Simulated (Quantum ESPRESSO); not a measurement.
# BaZrO3, cubic perovskite type, strained in the (001) plane: a series in biaxial strain in the plane, part 4 of 6

Aim: how the results for BaZrO3, cubic perovskite type, strained in the (001) plane change with biaxial strain in the plane.

Quantum ESPRESSO 7.5; plane-wave DFT, PBE, PseudoDojo norm-conserving pseudopotentials.

So far. Step 2 (Variable-cell relaxation of the reference):  The last row is no step: it is a fresh SCF in the final cell with a new plane-wave basis, +0 meV from the row before. Step 3 (Relaxing cell and ions, -4 %):  The last row is no step: it is a fresh SCF in the final cell with a new plane-wave basis, -0 meV from the row before.

### Step 6. Relaxing cell and ions, -3 %

The input, m1.relax.in:

```
&control
  prefix = 'm1.relax'
  outdir = './out'
  pseudo_dir = './pseudo'
  nstep = 40
  forc_conv_thr = 0.001
  calculation = 'vc-relax'
/
&system
  ibrav = 0
  nat = 5
  ntyp = 3
  ecutwfc = 90
  ecutrho = 360
  occupations = 'fixed'
/
&electrons
  conv_thr = 1e-10
  mixing_beta = 0.6
  electron_maxstep = 120
/
&ions
/
&cell
  cell_dofree = 'z'
  press_conv_thr = 0.3
/
ATOMIC_SPECIES
  Ba  137.3270  Ba.dojo-sr-pbe-0.4.1-standard.upf
  O   15.9990  O.dojo-sr-pbe-0.4.1-standard.upf
  Zr  91.2240  Zr.dojo-sr-pbe-0.4.1-standard.upf
CELL_PARAMETERS angstrom
  4.10164152546000 0.00000000000000 0.00000000000000
  0.00000000000000 4.10164152546000 0.00000000000000
  0.00000000000000 0.00000000000000 4.22849641800000
ATOMIC_POSITIONS crystal
  Ba  0.000000000000 0.000000000000 0.000000000000
  O   0.500000000000 0.500000000000 0.000000000000
  Zr  0.500000000000 0.500000000000 0.500000000000
  O   0.500000000000 0.000000000000 0.500000000000
  O   0.000000000000 0.500000000000 0.500000000000
K_POINTS automatic
  6 6 6 0 0 0
```

Started as:

```console
$ OMP_NUM_THREADS=1 mpirun -n 4 pw.x -nk 4 -in m1.relax.in > m1.relax.out
```

What it wrote:

```text
[banner, memory and clock lines left out]
Program PWSCF v.7.5 starts
[...]
Message from routine setup:
[...]
number of electrons       =        40.00
     number of Kohn-Sham states=           20
     kinetic-energy cutoff     =      90.0000  Ry
     charge density cutoff     =     360.0000  Ry
[...]
number of k points=    40
[...]
Dense  grid:    55445 G-vectors     FFT dimensions: (  48,  48,  50)
[...]
Starting wfcs are   27 randomized atomic wfcs
[...]
estimated scf accuracy    <       1.60406458 Ry
[...]
estimated scf accuracy    <       1.50018328 Ry
[...]
estimated scf accuracy    <       0.03162910 Ry
[...]
estimated scf accuracy    <       0.09661347 Ry
[...]
estimated scf accuracy    <       0.03936488 Ry
[...]
estimated scf accuracy    <       0.01068033 Ry
[...]
estimated scf accuracy    <       0.00078654 Ry
[...]
estimated scf accuracy    <       0.00033790 Ry
[...]
estimated scf accuracy    <       0.00000999 Ry
[...]
estimated scf accuracy    <       0.00000355 Ry
[...]
estimated scf accuracy    <       0.00000055 Ry
[...]
estimated scf accuracy    <       0.00000006 Ry
[...]
estimated scf accuracy    <          8.0E-09 Ry
[...]
estimated scf accuracy    <          1.8E-10 Ry
[...]
highest occupied level (ev):    10.4344
!    total energy              =    -257.35969752 Ry
     estimated scf accuracy    <          2.2E-12 Ry
[...]
one-electron contribution =     -47.07368493 Ry
     hartree contribution      =      48.88851797 Ry
     xc contribution           =     -58.94079032 Ry
     ewald contribution        =    -200.23374024 Ry
     convergence has been achieved in  15 iterations
[...]
Total force =     0.000000     Total SCF correction =     0.000000
[...]
estimated scf accuracy    <       0.00006202 Ry
[...]
estimated scf accuracy    <       0.00001380 Ry
[...]
estimated scf accuracy    <       0.00000630 Ry
[...]
estimated scf accuracy    <       0.00000024 Ry
[...]
estimated scf accuracy    <       0.00000012 Ry
[...]
estimated scf accuracy    <          8.7E-09 Ry
[...]
estimated scf accuracy    <       0.00000001 Ry
[...]
estimated scf accuracy    <          5.0E-10 Ry
[...]
highest occupied level (ev):    10.3217
!    total energy              =    -257.36085385 Ry
     estimated scf accuracy    <          9.6E-11 Ry
[...]
one-electron contribution =     -47.96387766 Ry
     hartree contribution      =      49.11789966 Ry
     xc contribution           =     -58.91059102 Ry
     ewald contribution        =    -199.60428483 Ry
     convergence has been achieved in   9 iterations
[...]
Total force =     0.000000     Total SCF correction =     0.000000
[...]
estimated scf accuracy    <       0.00004752 Ry
[...]
estimated scf accuracy    <       0.00001110 Ry
[...]
estimated scf accuracy    <       0.00000536 Ry
[...]
estimated scf accuracy    <       0.00000019 Ry
[...]
estimated scf accuracy    <       0.00000009 Ry
[...]
estimated scf accuracy    <          6.5E-09 Ry
[...]
estimated scf accuracy    <          8.1E-09 Ry
[...]
estimated scf accuracy    <          3.4E-10 Ry
[...]
estimated scf accuracy    <          7.1E-11 Ry
[...]
estimated scf accuracy    <          1.4E-11 Ry
[...]
highest occupied level (ev):    10.2216
!    total energy              =    -257.36121521 Ry
     estimated scf accuracy    <          9.4E-13 Ry
[...]
one-electron contribution =     -48.76809990 Ry
     hartree contribution      =      49.32930108 Ry
     xc contribution           =     -58.88437289 Ry
     ewald contribution        =    -199.03804351 Ry
     convergence has been achieved in  11 iterations
[...]
Total force =     0.000000     Total SCF correction =     0.000000
[...]
estimated scf accuracy    <       0.00000045 Ry
[...]
estimated scf accuracy    <       0.00000007 Ry
[...]
estimated scf accuracy    <       0.00000002 Ry
[...]
estimated scf accuracy    <          1.5E-09 Ry
[...]
estimated scf accuracy    <          6.4E-10 Ry
[...]
estimated scf accuracy    <          3.7E-11 Ry
[...]
estimated scf accuracy    <          6.0E-11 Ry
[...]
highest occupied level (ev):    10.2121
!    total energy              =    -257.36121813 Ry
     estimated scf accuracy    <          6.3E-13 Ry
[...]
one-electron contribution =     -48.84486366 Ry
     hartree contribution      =      49.34968160 Ry
     xc contribution           =     -58.88192165 Ry
     ewald contribution        =    -198.98411442 Ry
     convergence has been achieved in   8 iterations
[...]
Total force =     0.000000     Total SCF correction =     0.000000
[...]
number of electrons       =        40.00
     number of Kohn-Sham states=           20
     kinetic-energy cutoff     =      90.0000  Ry
     charge density cutoff     =     360.0000  Ry
[...]
number of k points=    40
[...]
Dense  grid:    56325 G-vectors     FFT dimensions: (  48,  48,  50)
[...]
Starting wfcs are   27 randomized atomic wfcs
[...]
estimated scf accuracy    <       1.52081861 Ry
[...]
estimated scf accuracy    <       1.38222725 Ry
[...]
estimated scf accuracy    <       0.02436818 Ry
[...]
estimated scf accuracy    <       0.07599052 Ry
[...]
estimated scf accuracy    <       0.03383933 Ry
[...]
estimated scf accuracy    <       0.00806481 Ry
[...]
estimated scf accuracy    <       0.00095737 Ry
[...]
estimated scf accuracy    <       0.00038929 Ry
[...]
estimated scf accuracy    <       0.00001742 Ry
[...]
estimated scf accuracy    <       0.00000189 Ry
[...]
estimated scf accuracy    <       0.00000162 Ry
[...]
estimated scf accuracy    <       0.00000005 Ry
[...]
estimated scf accuracy    <       0.00000005 Ry
[...]
estimated scf accuracy    <          3.0E-09 Ry
[...]
estimated scf accuracy    <          2.1E-09 Ry
[...]
estimated scf accuracy    <          1.1E-10 Ry
[...]
estimated scf accuracy    <          2.1E-10 Ry
[...]
estimated scf accuracy    <          5.5E-12 Ry
[...]
highest occupied level (ev):    10.2121
!    total energy              =    -257.36122072 Ry
     estimated scf accuracy    <          1.7E-13 Ry
[...]
one-electron contribution =     -48.84485104 Ry
     hartree contribution      =      49.34967498 Ry
     xc contribution           =     -58.88193024 Ry
     ewald contribution        =    -198.98411442 Ry
     convergence has been achieved in  19 iterations
[...]
Total force =     0.000000     Total SCF correction =     0.000000
[...]
```

It took 2.6 min on 4 MPI ranks of Arm Neoverse V1, shared host; peak memory 0.44 GiB; 10 min of CPU time.

Relaxation path:

| step | energy less that of the first step (eV) | largest force (eV/Å) | volume (Å³) |
| --- | --- | --- | --- |
| 1 | 0.0000 | 0.0000 | 71.14 |
| 2 | -0.0157 | 0.0000 | 71.78 |
| 3 | -0.0206 | 0.0000 | 72.36 |
| 4 | -0.0207 | 0.0000 | 72.42 |
| 5 | -0.0207 | 0.0000 | 72.42 |

| conventional cell, symmetrised | before | after | change |
| --- | --- | --- | --- |
| a (Å) | 4.102 | 4.102 | -0.0 % |
| b (Å) | 4.102 | 4.102 | -0.0 % |
| c (Å) | 4.228 | 4.305 | +1.8 % |
| volume (Å³/atom) | 14.23 | 14.48 | +1.8 % |

 The last row is no step: it is a fresh SCF in the final cell with a new plane-wave basis, -0 meV from the row before.

Numbers from this step:

```
free energy                    : -3501.5778 eV
valence top, on the run's zero : 10.21 eV
```

### Step 7. Self-consistent run, -3 %

The input, m1.scf.in:

```
&control
  prefix = 'm1.scf'
  outdir = './out'
  pseudo_dir = './pseudo'
  calculation = 'scf'
  tprnfor = .true.
/
&system
  ibrav = 0
  nat = 5
  ntyp = 3
  ecutwfc = 72
  ecutrho = 288
  occupations = 'fixed'
  nbnd = 24
/
&electrons
  conv_thr = 1e-09
  mixing_beta = 0.6
  electron_maxstep = 120
/
ATOMIC_SPECIES
  Ba  137.3270  Ba.dojo-sr-pbe-0.4.1-standard.upf
  O   15.9990  O.dojo-sr-pbe-0.4.1-standard.upf
  Zr  91.2240  Zr.dojo-sr-pbe-0.4.1-standard.upf
CELL_PARAMETERS angstrom
  4.10164152500000 0.00000000000000 0.00000000000000
  0.00000000000000 4.10164152500000 0.00000000000000
  0.00000000000000 0.00000000000000 4.30462156800000
ATOMIC_POSITIONS crystal
  Ba  0.000000000000 0.000000000000 0.000000000000
  O   0.500000000000 0.500000000000 0.000000000000
  Zr  0.500000000000 0.500000000000 0.500000000000
  O   0.500000000000 0.000000000000 0.500000000000
  O   0.000000000000 0.500000000000 0.500000000000
K_POINTS automatic
  6 6 6 0 0 0
```

Started as:

```console
$ OMP_NUM_THREADS=1 mpirun -n 4 pw.x -nk 4 -in m1.scf.in > m1.scf.out
```

What it wrote:

```text
[banner, memory and clock lines left out]
Program PWSCF v.7.5 starts
[...]
Message from routine setup:
[...]
number of electrons       =        40.00
     number of Kohn-Sham states=           24
     kinetic-energy cutoff     =      72.0000  Ry
     charge density cutoff     =     288.0000  Ry
[...]
number of k points=    40
[...]
Dense  grid:    40315 G-vectors     FFT dimensions: (  45,  45,  45)
[...]
Starting wfcs are   27 randomized atomic wfcs
[...]
estimated scf accuracy    <       1.60479205 Ry
[...]
estimated scf accuracy    <       1.92177063 Ry
[...]
estimated scf accuracy    <       0.01648814 Ry
[...]
estimated scf accuracy    <       0.01268073 Ry
[...]
estimated scf accuracy    <       0.00181149 Ry
[...]
estimated scf accuracy    <       0.00072610 Ry
[...]
estimated scf accuracy    <       0.00002170 Ry
[...]
estimated scf accuracy    <       0.00001235 Ry
[...]
estimated scf accuracy    <       0.00000603 Ry
[...]
estimated scf accuracy    <       0.00000016 Ry
[...]
estimated scf accuracy    <       0.00000021 Ry
[...]
estimated scf accuracy    <          7.3E-09 Ry
[...]
highest occupied, lowest unoccupied level (ev):    10.2121   13.3501
!    total energy              =    -257.35923208 Ry
     estimated scf accuracy    <          5.2E-10 Ry
[...]
one-electron contribution =     -48.84219114 Ry
     hartree contribution      =      49.34748496 Ry
     xc contribution           =     -58.88041147 Ry
     ewald contribution        =    -198.98411444 Ry
     convergence has been achieved in  13 iterations
[...]
Total force =     0.000000     Total SCF correction =     0.000000
[...]
```

The job ended after 29 s (4 MPI ranks; peak memory 0.37 GiB; 1.9 min of CPU time).

Numbers from this step:

* free energy: -3501.5507 eV
* conduction bottom, on the run's zero: 13.35 eV
* gap by band count: 3.138 eV

### Step 8. Complex bands with pwcond.x, -3 %

The input, m1.cbs.in:

```
&inputcond
  outdir = './out'
  prefixl = 'm1.scf'
  band_file = 'm1.cbs'
  ikind = 0
  ewind = 4.0
  epsproj = 1e-05
  nz1 = 7
  energy0 = 4.95
  denergy = -0.15
/
3
  0.00000000 0.00000000 1.00000000
  0.50000000 0.00000000 1.00000000
  0.50000000 0.50000000 1.00000000
41
```

Started as:

```console
$ OMP_NUM_THREADS=1 mpirun -n 4 pwcond.x -in m1.cbs.in > m1.cbs.out
```

What it wrote:

```text
[banner, memory and clock lines left out]
Program PWCOND v.7.5 starts
[citation notice left out]

[...]
./out/m1.scf.save/

     IMPORTANT: XC functional enforced from input :
     Exchange-correlation= PBE
                           (   1   4   3   4   0   0   0)
     Any further DFT definition will be discarded
     Please, verify this is what you really want

     Check: negative core charge=   -0.000003
     Reading collected, re-writing distributed wavefunctions

===== INPUT FILE containing the left lead =====

     GEOMETRY:

[...]
-0.3359378  -0.0000000   4.8000000
[... further energies and points left out ...]
---  E-Ef =   -0.9000000  k =    0.5000000   0.5000000
---  ie =         40  ik =          3
 Nchannels of the left tip =            0
 Right moving states:
   k1(2pi/a)   k2(2pi/a)   E-Ef (eV)
 Left moving states:
   k1(2pi/a)   k2(2pi/a)   E-Ef (eV)

---  E-Ef =   -1.0500000  k =    0.5000000   0.5000000
---  ie =         41  ik =          3
 Nchannels of the left tip =            1
 Right moving states:
   k1(2pi/a)   k2(2pi/a)   E-Ef (eV)
  -0.0692700   0.0000000  -1.0500000
 Left moving states:
   k1(2pi/a)   k2(2pi/a)   E-Ef (eV)
   0.0692700   0.0000000  -1.0500000

[...]
```

The job ended after 2.8 min (4 MPI ranks; peak memory 0.27 GiB).

K across = (0, 0) in the cell's reciprocal vectors; values within 0.0025 1/Å of each other count once, columns are sorted by size at each energy, a dash where no further value was kept. Table of Im kz of the slowest decaying states by energy, zero at the highest filled level of the SCF mesh:

```csv
energy (eV),decay 1 (Å⁻¹),decay 2 (Å⁻¹),decay 3 (Å⁻¹)
-1.05,0.165,0.305,0.411
-0.75,0.19,0.307,0.364
-0.45,0.293,0.375,0.407
-0.15,0.103,0.365,0.416
0.00,0.14,0.179,0.408
0.15,0.167,0.276,0.443
0.45,0.206,0.326,0.46
0.60,0.221,0.335,0.466
0.90,0.245,0.341,0.473
1.20,0.263,0.338,0.474
1.50,0.277,0.327,0.471
1.80,0.287,0.309,0.464
2.10,0.283,0.295,0.452
2.40,0.247,0.3,0.437
2.70,0.197,0.302,0.417
3.00,0.114,0.302,0.391
3.30,0.182,0.3,0.36
3.45,0.298,0.341,0.403
3.75,0.156,0.292,0.296
4.05,0.234,0.283,0.323
4.35,0.133,0.264,0.271
4.65,0.178,0.255,0.461
4.95,0.233,0.432,0.484
```

[end of part 4 of 6]

[Logs are printed without paths, hosts, clocks, repeated set-up lines and the standing remarks that a program may print on its own settings, such as how far it seeks lower states.]

[Hosts, paths, dates, database ids (printed as entryN), source tags and the programs' standing remarks are cut or masked in the printed files.]

[Maps of the electrostatic potential energy from the unnamed code leave out the sawtooth potential of an applied field or a dipole correction, so their vacuum need not be flat; planar profiles and work functions include it.]
